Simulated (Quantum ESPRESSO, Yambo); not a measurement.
# Quasiparticle gap of BiTeI (1T monolayer (Janus)) in Yambo, part 2 of 3

How does a plane-wave GW calculation on BiTeI (1T monolayer (Janus)) run from the first input to the gap?

Quantum ESPRESSO 7.5 and Yambo 5.3.0; PBE and many-body steps on it, plane waves. Known limits of the many-body steps: not at the basis limit; no spin-orbit coupling.

So far. Step 2 (Ground state): The gap is indirect, with the least direct gap 0.38 eV higher. Step 3 (Bands along the symmetry lines): The gap is 1.524 eV, −0.010 eV from the run before at this level.

## (4) Empty states on the mesh, 6×6×1 mesh, 163 bands

Level of this step: DFT, PBE, plane waves, norm-conserving pseudopotentials (Quantum ESPRESSO).

The sums over transitions need many empty states on a uniform mesh; this step solves for them.

Input file pw.in:

```
&control
  calculation = 'nscf'
  prefix = 'x'
  outdir = 'o'
  pseudo_dir = 'pseudo'
/
&system
  ibrav = 0
  nat = 3
  ntyp = 3
  ecutwfc = 88.0
  nbnd = 163
  force_symmorphic = .true.
/
&electrons
  conv_thr = 1e-9
  electron_maxstep = 80
  diago_full_acc = .true.
  diago_thr_init = 5e-6
/
ATOMIC_SPECIES
  Bi 208.98 Bi.upf
  Te 127.6 Te.upf
  I 126.9 I.upf
CELL_PARAMETERS angstrom
  4.4266797409 0.0000000003 0.0000000000
  -2.2133398707 3.8336171099 0.0000000000
  0.0000000000 0.0000000000 16.0000000000
ATOMIC_POSITIONS crystal
  Bi 0.0000000000 0.0000000000 0.5075591276
  Te 0.3333333333 0.6666666667 0.6141496707
  I 0.6666666667 0.3333333333 0.3782912017
K_POINTS automatic
  6 6 1 0 0 0
```

The run is started by

```
> OMP_NUM_THREADS=1 mpirun -n 8 pw.x -nk 4 -in pw.in > pw.out
```

The log of the run:

```text
[banner, memory and clock lines left out]
Program PWSCF v.7.5 starts

     Atomic positions and unit cell read from directory:
     o/x.save/

     Message from routine setup:
     using ibrav=0 with symmetry is DISCOURAGED, use correct ibrav instead

     bravais-lattice index     =            0
     lattice parameter (alat)  =       8.3652  a.u.
     unit-cell volume          =    1832.3289 (a.u.)^3
     number of atoms/cell      =            3
     number of atomic types    =            3
     number of electrons       =        72.00
     number of Kohn-Sham states=          163
     kinetic-energy cutoff     =      88.0000  Ry
     charge density cutoff     =     352.0000  Ry
     Exchange-correlation= PBE
                           (   1   4   3   4   0   0   0)

     celldm(1)=   8.365212  celldm(2)=   0.000000  celldm(3)=   0.000000
     celldm(4)=   0.000000  celldm(5)=   0.000000  celldm(6)=   0.000000

     crystal axes: (cart. coord. in units of alat)
               a(1) = (   1.000000   0.000000   0.000000 )
               a(2) = (  -0.500000   0.866025   0.000000 )
               a(3) = (   0.000000   0.000000   3.614447 )

     reciprocal axes: (cart. coord. in units 2 pi/alat)
               b(1) = (  1.000000  0.577350 -0.000000 )
               b(2) = ( -0.000000  1.154701  0.000000 )
               b(3) = (  0.000000 -0.000000  0.276667 )
     Pseudo is Norm-conserving + core correction, Zval = 23.0
     Generated using ONCVPSP code by D. R. Hamann
     Using radial grid of 1484 points,  7 beta functions with:
     Pseudo is Norm-conserving + core correction, Zval = 24.0
     Generated using ONCVPSP code by D. R. Hamann
     Using radial grid of 1294 points,  8 beta functions with:
     Pseudo is Norm-conserving + core correction, Zval = 25.0
     Generated using ONCVPSP code by D. R. Hamann
     Using radial grid of 1188 points,  8 beta functions with:
     Bi               23.00   208.98000     Bi( 1.00)
     Te               24.00   127.60000     Te( 1.00)
     I                25.00   126.90000     I ( 1.00)

      6 Sym. Ops. (no inversion) found

   Cartesian axes

     site n.     atom                  positions (alat units)
         1        Bi     tau(   1) = (   0.0000000   0.0000000   1.8345456  )
         2        Te     tau(   2) = (  -0.0000000   0.5773503   2.2198115  )
         3        I      tau(   3) = (   0.5000000   0.2886751   1.3673136  )

     number of k points=     7
                       cart. coord. in units 2pi/alat
        k(    1) = (   0.0000000   0.0000000   0.0000000), wk =   0.0555556
        k(    2) = (  -0.0000000   0.1924501   0.0000000), wk =   0.3333333
        k(    3) = (  -0.0000000   0.3849002   0.0000000), wk =   0.3333333
        k(    4) = (   0.0000000  -0.5773503   0.0000000), wk =   0.1666667
        k(    5) = (   0.1666667   0.2886751   0.0000000), wk =   0.3333333
        k(    6) = (   0.1666667   0.4811252   0.0000000), wk =   0.6666667
        k(    7) = (   0.3333333   0.5773503   0.0000000), wk =   0.1111111

     Dense  grid:   203983 G-vectors     FFT dimensions: (  50,  50, 192)

     The potential is recalculated from file :
     o/x.save/charge-density

     Starting wfcs are   39 randomized atomic wfcs +  124 random wfcs

     Band Structure Calculation

     End of band structure calculation

          k = 0.0000 0.0000 0.0000 ( 25531 PWs)   bands (ev):

  -174.3246-158.4081-153.1216-121.2885-121.2654-121.2654-108.4371-108.4371
  -108.4129 -91.2014 -91.1998 -91.1998 -43.9466 -43.9409 -43.9409 -43.9218
   -43.9218 -35.6974 -35.6974 -35.6758 -35.6758 -35.6669 -22.4573 -22.4573
   -22.4536 -22.4487 -22.4487 -12.4166 -11.0740  -7.9957  -1.5893  -0.9942
[...]
[... 9 further rows ...]
[...]
35.8570  35.8571  36.0026

          k =-0.0000 0.1925 0.0000 ( 25599 PWs)   bands (ev):

  -174.3246-158.4081-153.1216-121.2885-121.2654-121.2654-108.4371-108.4371
[...]
[... 9 further rows ...]
[...]
35.0525  35.2467  35.5411

          k =-0.0000 0.3849 0.0000 ( 25550 PWs)   bands (ev):

  -174.3246-158.4081-153.1216-121.2885-121.2654-121.2654-108.4371-108.4371
[...]
16.7131  16.7673  17.1790  17.5677  17.6184  17.9299  18.0116  18.4328
     [... 9 further rows ...]
    33.1112  33.1571  33.3412  33.4790  33.5540  33.9977  34.0077  34.2107
    34.3663  34.7833  34.8019

          k = 0.0000-0.5774 0.0000 ( 25498 PWs)   bands (ev):

     [... further k-points ...]

     highest occupied, lowest unoccupied level (ev):    -0.0089    1.5470

     XML data file, pseudopotentials, collected wavefunctions
```

It took 93 s on 8 MPI ranks of Arm Neoverse V2, shared host; peak memory 2 GiB.

Numbers from this step:

```yaml
gap: 1.556 eV
k_of_the_valence_top: 0, 0.1667, 0
k_of_the_conduction_bottom: 0, 0, 0
least_direct_gap: 1.915 eV
k_points_computed: 7
lowest_point_of_the_top_converged_band_above_the_valence_top: 33.72 eV
```

On this mesh the gap is 1.556 eV.

## (5) Conversion and set-up

This step: Yambo 5.3.0; conversion and set-up on PBE, plane waves, norm-conserving pseudopotentials.

The states are converted to the many-body program's format and the q mesh is built.

The run is started by

```
> (cd o/x.save; p2y > p2y.log; mv SAVE ../..); yambo > setup.log
```

The log of the run:

```text
 Yambo, version 5.3.0

 [02] CORE Variables Setup
 =========================

  [02.01] Unit cells
  ==================

  Cell kind             :  HCP
  Atoms in the cell     :  Bi  Te  I
  number of Bi atoms    :  1
  number of Te atoms    :  1
  number of I  atoms    :  1

  List of atomic masses
  Mass of Bi    :  208.9800
  Mass of Te    :  127.6000
  Mass of I     :  126.9000

  List of atomic coordinates    : [cc]
  Bi1       :   0.00000   0.00000  15.34636  order 1
  Te1       : -0.73322E-09   4.8297       18.569      order 2
  I1       :   4.18261   2.41483  11.43787  order 3

  Alat factors          :   8.36521   7.24449  30.23562 [a.u.]
  Direct lattice volume :   1832.33    [a.u.]
  Direct lattice vectors:  A[ 1 ]  A[ 2 ]  A[ 3 ]
   A[ 1 ]:   1.0000      0.78255E-10   0.0000      [iru]
    8.3652      0.56692E-09   0.0000      [cc]
   A[ 2 ]: -0.500000  1.000000  0.000000  [iru]
  -4.182606  7.244486  0.000000  [cc]
   A[ 3 ]:  0.000000  0.000000  1.000000  [iru]
    0.00000   0.00000  30.23562  [cc]

  Recip. lattice volume :  0.135374 [a.u.]
  Recip. lattice vectors:  B[ 1 ]  B[ 2 ]  B[ 3 ]
   B[ 1 ]:  1.000000  0.500000  0.000000  [iku]
   0.751109  0.433653 -0.000000  [cc]
   B[ 2 ]: -0.78255E-10   1.0000       0.0000      [iku]
  -0.58778E-10  0.86731       0.0000      [cc]
   B[ 3 ]:  0.000000  0.000000  1.000000  [iku]
   0.000000 -0.000000  0.207807  [cc]

  [02.02] Symmetries
  ==================

  Inversion symmetry    : yes
  Spatial inversion     : no
  Inversion index       :   7
  K-space Time-reversal : yes
  Magnetic symmetries   : no
  Time-reversal derived K-space symmetries:   7  12
  Group table correct   : yes
  Symmetries units      :  [cc]

   [S  1]:   1.0000     -0.73304E-28   0.0000     -0.41706E-17   1.0000       0.0000       0.0000       0.0000       1.0000
   [S  2]: -0.500000  0.866025  0.000000 -0.866025 -0.500000  0.000000  0.000000  0.000000  1.000000
   [S  3]: -0.500000 -0.866025  0.000000  0.866025 -0.500000  0.000000  0.000000  0.000000  1.000000
   [S  4]:  -1.0000     -0.13554E-09   0.0000     -0.13043E-09   1.0000       0.0000       0.0000       0.0000       1.0000
   [S  5]:  0.500000  0.866025  0.000000  0.866025 -0.500000  0.000000  0.000000  0.000000  1.000000
   [S  6]:  0.500000 -0.866025  0.000000 -0.866025 -0.500000  0.000000  0.000000  0.000000  1.000000
   [S* 7]:  -1.0000      0.73304E-28  -0.0000      0.41706E-17  -1.0000      -0.0000      -0.0000      -0.0000      -1.0000
   [S* 8]:  0.500000 -0.866025 -0.000000  0.866025  0.500000 -0.000000 -0.000000 -0.000000 -1.000000
   [S* 9]:  0.500000  0.866025 -0.000000 -0.866025  0.500000 -0.000000 -0.000000 -0.000000 -1.000000
   [S*10]:   1.0000      0.13554E-09  -0.0000      0.13043E-09  -1.0000      -0.0000      -0.0000      -0.0000      -1.0000
   [S*11]: -0.500000 -0.866025 -0.000000 -0.866025  0.500000 -0.000000 -0.000000 -0.000000 -1.000000
[...]
K/Q-points units:
  rlu = crystal or reduced units; cc = cartesian coordinates; iku = interal k-units

  K [1]          [rlu]:  0.000000  0.000000  0.000000
         WF components:  25531
  K [2]          [rlu]:  0.16243E-26  0.16667       0.0000
         WF components:  25599
  K [3]          [rlu]:  0.32487E-26  0.33333       0.0000
         WF components:  25550
  K [4]          [rlu]:  0.39318E-26 -0.50000       0.0000
         WF components:  25498
  K [5]          [rlu]:  0.166667  0.166667  0.000000
         WF components:  25579
  K [6]          [rlu]:  0.166667  0.333333  0.000000
         WF components:  25516
  K [7]          [rlu]:  0.333333  0.333333  0.000000
         WF components:  25536

  [02.05] Energies & Occupations
  ==============================

  [X] === General ===
  [X] Electronic Temperature                        :  0.000000  0.000000 [eV K]
  [X] Bosonic    Temperature                        :  0.000000  0.000000 [eV K]
  [X] Finite Temperature mode                       : no
  [X] El. density                                   :  0.26517E+24 [cm-3]
  [X] Fermi Level                                   : -0.008867 [eV]

  [X] === Gaps and Widths ===
  [X] Conduction Band Min                           :  1.555872 [eV]
  [X] Valence Band Max                              :  0.000000 [eV]
  [X] Filled Bands                                  :   36
  [X] Empty Bands                                   :   37  163
  [X] Direct Gap                                    :  1.914790 [eV]
  [X] Direct Gap localized at k                     :  1
  [X] Indirect Gap                                  :  1.555872 [eV]
  [X] Indirect Gap between kpts                     :  2  1
  [X] Last valence band width                       :  0.645333 [eV]
  [X] 1st conduction band width                     :  1.414338 [eV]

  E @ K [1]:  [eV]
  -174.3157 -158.3993 -153.1127 -121.2796 -121.2565 -121.2565 -108.4283 -108.4283
[...]
occ @ K [1]
[...]
E @ K [2]:  [eV]
[...]
occ @ K [2]
[...]
E @ K [3]:  [eV]
[...]
occ @ K [3]
[...]
E @ K [4]:  [eV]
[...]
occ @ K [4]
[...]
E @ K [5]:  [eV]
[...]
occ @ K [5]
[...]
E @ K [6]:  [eV]
[...]
occ @ K [6]
[...]
E @ K [7]:  [eV]
[...]
occ @ K [7]
[...]
0.000000  0.000000  0.000000  0.000000  0.000000  0.000000  0.000000  0.000000
   0.000000  0.000000  0.000000  0.000000  0.000000  0.000000  0.000000  0.000000

 [03] Transferred momenta grid and indexing
 ==========================================

 IBZ Q-points                                      :   7
 BZ  Q-points                                      :   36

 K/Q-points units:
 rlu = crystal or reduced units; cc = cartesian coordinates; iku = interal k-units

 Q [1]          [rlu]:  0.000000  0.000000  0.000000
 Q [2]          [rlu]: -0.80264E-18  0.16667       0.0000
 Q [3]          [rlu]: -0.16053E-17  0.33333       0.0000
 Q [4]          [rlu]:  0.24079E-17 -0.50000       0.0000
 Q [5]          [rlu]:  0.166667  0.166667  0.000000
 Q [6]          [rlu]:  0.166667  0.333333  0.000000
 Q [7]          [rlu]:  0.333333  0.333333  0.000000

  [03.01] X indexes
  =================

   [03.01.01] Sigma indexes
   ========================

 [06] Game Over & Game summary
```

(Part 2 of 3 ends here.)

[Paths, hosts, dates, memory and timing lines, banners, echoed tables and standing remarks are left out of the program output.]

[Logs are printed without paths, hosts, clocks, repeated set-up lines and the standing remarks that a program may print on its own settings, such as how far it seeks lower states.]

[Runs of the session that timed out or met a known fault of the program may be left out.]

[Hosts, paths, dates, database ids (printed as entryN), source tags and the programs' standing remarks are cut or masked in the printed files.]
